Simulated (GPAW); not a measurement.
Consider zinc-blende (GaAs)1-x(GaP)x, x = 0.5.

```xyz
16
Lattice="0.0000 5.5520 5.5520 5.5520 0.0000 5.5520 5.5520 5.5520 0.0000" Properties=species:S:1:pos:R:3 pbc="T T T"
Ga    5.5568   11.0508    5.5566
As    1.3948    1.3924    1.3854
Ga    8.3414    2.8271    5.5487
P     4.1729    4.1593    1.3924
Ga    8.3033    5.5253    2.8020
As    4.1718    1.3826    4.1670
Ga    5.5814    8.3526    8.3133
P     6.9408    4.1663    4.1734
Ga    0.0360    2.8066    2.8094
P     1.4030    4.1701    4.1689
Ga    8.3084    5.5283    8.2922
As    4.1653    6.9374    4.1567
Ga    8.2779    8.3135    5.5528
As    4.1622    4.1553    6.9411
Ga    5.5935    5.5526    5.5566
P     6.9336    6.9383    6.9446
```

Absorber: atom 1, with 2 P at 2.37 Å and 2 As at 2.43 Å (distorted tetrahedral). Method: GPAW, PBE, excited-electron core hole (neutral cell), 16-atom cell with 7.9 Å between holes, 4×4×4 k points, dipole transitions, Gaussian full width 1.82 eV up to 4 eV, rising linearly to 3.5 eV at 25 eV.

Predict the near-edge structure at the Ga K edge.

Main maxima up to 26 eV above the zero (height): 4.0 eV (1.78), 11.8 eV (1.14) and 18.2 eV (0.83). A K edge sees empty p states on the absorber. 

The Ga K spectrum (energy from the bottom of the conduction band, which holds the excited electron; intensity scaled to a mean of 1 over the first 20 eV):

```
E (eV)  intensity
  -2.0       0.00
  -1.5       0.00
  -1.0       0.01
  -0.5       0.04
   0.0       0.12
   0.5       0.28
   1.0       0.50
   1.5       0.76
   2.0       1.00
   2.5       1.22
   3.0       1.44
   3.5       1.66
   4.0       1.78
   4.5       1.70
   5.0       1.48
   5.5       1.23
   6.0       1.06
   6.5       0.98
   7.0       0.97
   7.5       0.98
   8.0       0.96
   8.5       0.92
   9.0       0.89
   9.5       0.92
  10.0       0.97
  10.5       1.04
  11.0       1.10
  11.5       1.13
  12.0       1.13
  12.5       1.11
  13.0       1.07
  13.5       1.02
  14.0       0.98
  14.5       0.93
  15.0       0.87
  15.5       0.81
  16.0       0.78
  16.5       0.78
  17.0       0.80
  17.5       0.82
  18.0       0.83
  18.5       0.82
  19.0       0.81
  19.5       0.80
  20.0       0.79
  20.5       0.79
  21.0       0.79
  21.5       0.78
  22.0       0.77
  22.5       0.76
  23.0       0.74
  23.5       0.72
  24.0       0.71
  24.5       0.72
  25.0       0.73
  25.5       0.74
  26.0       0.76
  26.5       0.79
```

The script folds with a Gaussian, whereas the core hole's own line is a Lorentzian, so the onset is too steep and the first peak too high.

Run times and hardware (GPAW, PBE, Ga2AsP, 16 atoms, k-mesh 3×3×3, cutoff 400 eV), all on 4 MPI ranks of Arm Neoverse V2, shared host:

| run | spectrum's k-mesh | empty bands | core hole | wall time |
| --- | --- | --- | --- | --- |
| SCF | – | – | – | 32 s |
| core-level spectrum | 4×4×4 | 175 | XCH | 4.6 min |

[Banner, clock and machine lines of the logs are left out without a mark of their own.]

[Logs are printed without paths, hosts, clocks, repeated set-up lines and the standing remarks that a program may print on its own settings, such as how far it seeks lower states.]

[Hosts, paths, dates, database ids (printed as entryN), source tags and the programs' standing remarks are cut or masked in the printed files.]

[Lists of maxima count a maximum above −3 eV only where it reaches 4 % of the highest in the window and stands out from its surroundings by 2 % of it (1.5 % where it reaches 55 %); shoulders and weaker maxima are passed over, and of the rest the first, up to two pre-edge ones and the few strongest are named.]
